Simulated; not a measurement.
# The stack of Zr2CF2 MXene under 2H-MoSe2, shifted by two thirds of the diagonal between two gates, part 2 of 2

Aim: screening and gap of the neutral stack of Zr2CF2 MXene under 2H-MoSe2, shifted by two thirds of the diagonal between oppositely charged gates.

Plane-wave DFT, PBE-D3(BJ), built-in PAW (the session's first sound run).

So far. Step 6 (Gated layer, displacement field 2.71 V/nm): Of the bands kept, 2 cross the Fermi level on this path.

## 7. Gated layer, displacement field 3.62 V/nm

Contents of input.yaml:

```yaml
crystal:
  lattice:
    - [3.2825249796, 0.0, 0.0]
    - [-1.6412624898, 2.8427500209, 0.0]
    - [0.0, 0.0, 52.238887841]
  atoms:
    - { symbol: F, position: [0.3333333333, 0.6666666667, 0.3924279564] }
    - { symbol: Zr, position: [0.6666666667, 0.3333333333, 0.4179923122] }
    - { symbol: C, position: [0.0, 0.0, 0.4415705708] }
    - { symbol: Zr, position: [0.3333333333, 0.6666666667, 0.4651488442] }
    - { symbol: F, position: [0.6666666667, 0.3333333333, 0.4904540381] }
    - { symbol: Se, position: [0.0, 0.0, 0.543524934] }
    - { symbol: Mo, position: [0.6666666667, 0.3333333333, 0.5755166346] }
    - { symbol: Se, position: [0.0, 0.0, 0.6075720436] }
  periodic: [true, true, false]
  symmetry: { detect: true }
kpoints:
  mp_grid: { grid: [24, 24, 1] }
  band_path:
    path: [[0, 0, 0], [0.5, 0, 0], [0.33333333, 0.33333333, 0], [0, 0, 0]]
    npoints: 16
hamiltonian:
  xc: pbe
  dispersion: d3bj
scf:
  occupations: { method: fermi_dirac, width: 0.05 }
  convergence: { dr2_threshold: 1.0e-10 }
output:
  forces: true
  eigenvalues: true
  dos: { projected: true, e_range: [-3, 3], de: 0.01 }
  write_potential: true
  write_density: true
  volumetric_format: npy
  elf: true
external_charges:
  - { charge: 0, barrier: 10, axis: 3, height: 34.239, sigma: 0.25 }
  - { charge: -0.018663, axis: 3, height: 35.739, sigma: 0.33 }
  - { charge: 0, barrier: 10, axis: 3, height: 18.0, sigma: 0.25 }
  - { charge: 0.018663, axis: 3, height: 16.5, sigma: 0.33 }
```

The run is started by

```bash
> dft run input.yaml --threads 4 --pin off --max-ram 6144MiB --backend cpu --events-out ev --progress --plain --runs-dir out
```

Wall time 2.2 min (4 threads of Arm Neoverse V1, shared host); peak memory 1.8 GiB; 8.7 min of CPU time.

Running mean over a fixed 2.8 Å (it still follows the layers) of the planar mean; beyond a gate it holds the 10 eV model barrier. The electron's electrostatic potential energy less the Fermi level by z:

```
z (Å)  electron's electrostatic potential energy less the Fermi level (eV)
    4                                                                 12.5
    6                                                                 12.5
    8                                                                 12.5
   10                                                                 12.5
   12                                                                 12.5
   14                                                                 12.5
   16                                                                 12.6
   18                                                                 8.04
   20                                                                -1.73
   22                                                                -11.3
   24                                                                -11.4
   26                                                                -2.49
   28                                                                -2.44
   30                                                                -10.0
   32                                                                -2.93
   34                                                                 8.45
   36                                                                 15.2
   38                                                                 15.3
   40                                                                 15.3
   42                                                                 15.3
   44                                                                 15.3
   46                                                                 15.3
   48                                                                 15.3
```

There is no gap.

## 8. Gated layer, displacement field -1.81 V/nm

Edit input.yaml of step 7 so:

```diff
@@ -37,4 +37,4 @@
   - { charge: 0, barrier: 10, axis: 3, height: 34.239, sigma: 0.25 }
-  - { charge: -0.018663, axis: 3, height: 35.739, sigma: 0.33 }
+  - { charge: 0.009331, axis: 3, height: 35.739, sigma: 0.33 }
   - { charge: 0, barrier: 10, axis: 3, height: 18.0, sigma: 0.25 }
-  - { charge: 0.018663, axis: 3, height: 16.5, sigma: 0.33 }
+  - { charge: -0.009331, axis: 3, height: 16.5, sigma: 0.33 }
```

Elapsed: 2 min, on 4 threads; peak memory 1.8 GiB.

The density of states has structure finer than the step of the table below, so its rows give means over 0.1 eV, whole bins alone (the curve runs from -3 to 1.99 eV). Peaks (eV: height): -2.17: 5.61, 0.40: 7.60, 0.55: 11.9, 0.82: 9.86, 0.94: 7.12, 1.21: 7.18, 1.59: 4.78.

Table of density of states by energy, zero at the Fermi level; means over each step:

```
energy (eV)  density of states (states/eV a cell)
       -2.9                                  3.13
       -2.8                                  2.10
       -2.7                                  2.50
       -2.6                                  2.24
       -2.5                                  2.07
       -2.4                                  2.99
       -2.3                                  2.86
       -2.2                                  3.14
       -2.1                                  3.82
       -2.0                                  3.82
       -1.9                                  3.53
       -1.8                                  3.87
       -1.7                                  2.35
       -1.6                                  1.76
       -1.5                                  1.49
       -1.4                                 0.906
       -1.3                                 0.884
       -1.2                                 0.917
       -1.1                                 0.952
       -1.0                                 0.983
       -0.9                                  1.02
       -0.8                                  1.07
       -0.7                                  1.19
       -0.6                                  1.54
       -0.5                                  1.22
       -0.4                                 0.970
       -0.3                                 0.707
       -0.2                                 0.642
       -0.1                                 0.997
        0.0                                  1.36
        0.1                                  1.61
        0.2                                  3.36
        0.3                                  4.82
        0.4                                  6.14
        0.5                                  7.72
        0.6                                  2.81
        0.7                                  3.87
        0.8                                  6.27
        0.9                                  6.96
        1.0                                  6.40
        1.1                                  4.69
        1.2                                  5.48
        1.3                                  4.40
        1.4                                  3.65
        1.5                                  3.40
        1.6                                  3.12
        1.7                                  2.56
        1.8                                  2.22
        1.9                                  2.39
```

There is no gap.

## 9. The series together

This step: plane-wave DFT, PBE-D3(BJ), built-in PAW; response to a displacement field between two gates.

The potential behind each gate is read from every run and counted from the uncharged case.

Numbers from this step:

```
electrostatic distance between the gates : 8.220 Å
geometric distance between the gates     : 19.24 Å
```

Electron's potential behind the upper gate less behind the lower, less the value without field. Table of step of the electron's potential energy between the gates by displacement field D/eps0:

```
displacement field D/eps0 (V/nm)  step of the electron's potential energy between the gates (eV)
                           -1.81                                                           -1.39
                            0.00                                                               0
                            0.90                                                           0.756
                            1.81                                                            1.52
                            2.71                                                            2.29
                            3.62                                                            3.06
```

By hand: 3.62 V/nm over the 19.24 Å between the sheets would give 6.96 V in vacuum; the run has 3.06 V, as over 8.45 Å.

## 10. The same run with other settings

This step: plane-wave DFT, PBE-D3(BJ), built-in PAW.

A run with a changed input: it repeats the earlier run at 0.905 V/nm with scf.occupations.method from fermi_dirac to cold and scf.occupations.width from 0.05 to 0.15.

input.yaml, the sections that differ from step 8:

```yaml
scf:
  occupations: { method: cold, width: 0.15 }
  convergence: { dr2_threshold: 1.0e-10 }
output:
  forces: true
  eigenvalues: true
  write_potential: true
  write_density: true
  volumetric_format: npy
external_charges:
  - { charge: 0, barrier: 10, axis: 3, height: 34.239, sigma: 0.25 }
  - { charge: -0.004666, axis: 3, height: 35.739, sigma: 0.33 }
  - { charge: 0, barrier: 10, axis: 3, height: 18.0, sigma: 0.25 }
  - { charge: 0.004666, axis: 3, height: 16.5, sigma: 0.33 }
# crystal, kpoints, hamiltonian: as in step 8
```

The job ended after 2.1 min (4 threads; peak memory 1.6 GiB; 8.1 min of CPU time).

Numbers from this step:

* energy at zero smearing: -26139.5322 eV
* potential beyond the upper barrier and gate, less the barrier, from the Fermi level: 4.101 eV

Electronic bands along the path, in eV, zero at the Fermi level:

```
  point  band 41  band 42  band 43  band 44  band 45  band 46  band 47  band 48
      Γ    -2.28    -2.28    -1.48     0.15     0.15     0.38     1.75     1.75
halfway    -2.55    -2.52    -2.00    -1.26     0.66     1.09     1.12     1.38
      M    -3.06    -2.19    -1.90    -1.78     0.80     1.20     2.17     2.44
halfway    -3.42    -3.13    -1.41    -1.07     0.73     1.48     1.78     1.87
      K    -3.42    -3.35    -1.17     0.39     0.39     1.17     1.23     1.39
halfway    -2.88    -2.20    -1.90    -0.52    -0.16     0.45     1.08     1.18
      Γ    -2.28    -2.28    -1.48     0.15     0.15     0.38     1.75     1.75
```

Force by atom:

```
atom  x (eV/Å)  y (eV/Å)  z (eV/Å)   size
  F1     0.000     0.000    -0.037  0.037
 Zr2     0.000     0.000     0.060  0.060
  C3     0.000     0.000    -0.006  0.006
 Zr4     0.000     0.000     0.016  0.016
  F5     0.000     0.000    -0.022  0.022
 Se6     0.000     0.000     0.005  0.005
 Mo7     0.000     0.000    -0.022  0.022
 Se8     0.000     0.000    -0.113  0.113
```

```
                                                                                quantity  this run  earlier run  difference
potential beyond the upper barrier and gate, less the barrier, from the Fermi level (eV)     4.101        4.107     -0.0055
```

Nothing in the table moves by 0.01 in its unit. The run took 21 SCF cycles against 19.

Of the bands kept, 2 cross the Fermi level on this path.

## 11. A changed input: hamiltonian.hubbard

This step: plane-wave DFT, PBE-D3(BJ), built-in PAW, but for the change named below.

Another changed input: it repeats the earlier run at 0.905 V/nm with hamiltonian.hubbard to sites: [species: Mo, l: d, u_eff: 8.0], double_counting: fll.

Edit input.yaml of step 10 so:

```diff
@@ -24,4 +24,5 @@
   dispersion: d3bj
+  hubbard: { sites: [{ species: Mo, l: d, u_eff: 8.0 }], double_counting: fll }
 scf:
-  occupations: { method: cold, width: 0.15 }
+  occupations: { method: fermi_dirac, width: 0.05 }
   convergence: { dr2_threshold: 1.0e-10 }
```

The job ended after 2.6 min (4 threads; peak memory 2.4 GiB; 10 min of CPU time).

Numbers from this step:

```yaml
energy_at_zero_smearing: -26129.7210 eV
potential_beyond_the_upper_barrier_and_gate_less_the_barrier_from_the_fermi_level: 4.912 eV
```

Electronic bands along the path, in eV, zero at the Fermi level:

```
  point  band 41  band 42  band 43  band 44  band 45  band 46  band 47  band 48
      Γ    -2.01    -1.25    -1.25     0.17     0.17     0.41     2.04     2.58
halfway    -2.25    -1.76    -1.58    -1.24     1.10     1.23     1.39     2.05
      M    -2.30    -2.16    -2.03    -0.96     1.26     1.83     2.23     3.14
halfway    -2.93    -2.28    -1.06    -1.02     0.66     1.81     2.33     2.38
      K    -3.30    -2.48    -0.61    -0.16     0.42     1.22     1.25     2.31
halfway    -2.77    -1.40    -1.37    -0.49    -0.13     1.11     1.79     2.15
      Γ    -2.01    -1.25    -1.25     0.17     0.17     0.41     2.04     2.58
```

Force by atom:

```
atom  x (eV/Å)  y (eV/Å)  z (eV/Å)   size
  F1     0.000     0.000    -0.039  0.039
 Zr2     0.000     0.000     0.024  0.024
  C3     0.000     0.000    -0.022  0.022
 Zr4     0.000     0.000     0.270  0.270
  F5     0.000     0.000    -0.217  0.217
 Se6     0.000     0.000     0.187  0.187
 Mo7     0.000     0.000    -0.032  0.032
 Se8     0.000     0.000    -0.289  0.289
```

```
                                                                                quantity  this run  earlier run  difference
potential beyond the upper barrier and gate, less the barrier, from the Fermi level (eV)     4.912        4.107        0.80
```

It moves by +0.805 eV.

Of the bands kept, 2 cross the Fermi level on this path.

## 12. What came out

| Property | Result |
| --- | --- |
| gap with uncharged gates | none |
| electrostatic distance between the gates | 8.22 Å |
| geometric distance between the gates | 19.2 Å |
| gap at 3.62 V/nm | none |

**Reading.** The stack has no gap, with or without a field of 3.6 V/nm. The layers screen the field: the voltage is that of a vacuum gap 11.0 Å narrower than the real distance. The gates are charged sheets behind model barriers, not atoms. Gaps are the smaller of those on the path and on the mesh; band edges between these points would make them smaller still. The main runs have no spin polarisation; a magnetic state could lie lower and would change these results. Spin-orbit coupling is left out, which matters for the bands of elements this heavy. The MXene's terminations sit over the metal atoms of its far layer; the site over carbon or nitrogen, which some compounds prefer, was not run.

[Logs are printed without paths, hosts, clocks, repeated set-up lines and the standing remarks that a program may print on its own settings, such as how far it seeks lower states.]

[Hosts, paths, dates, database ids (printed as entryN), source tags and the programs' standing remarks are cut or masked in the printed files.]

[Maps of the electrostatic potential energy from the program leave out the sawtooth potential of an applied field or a dipole correction, so their vacuum need not be flat; planar profiles and work functions include it.]
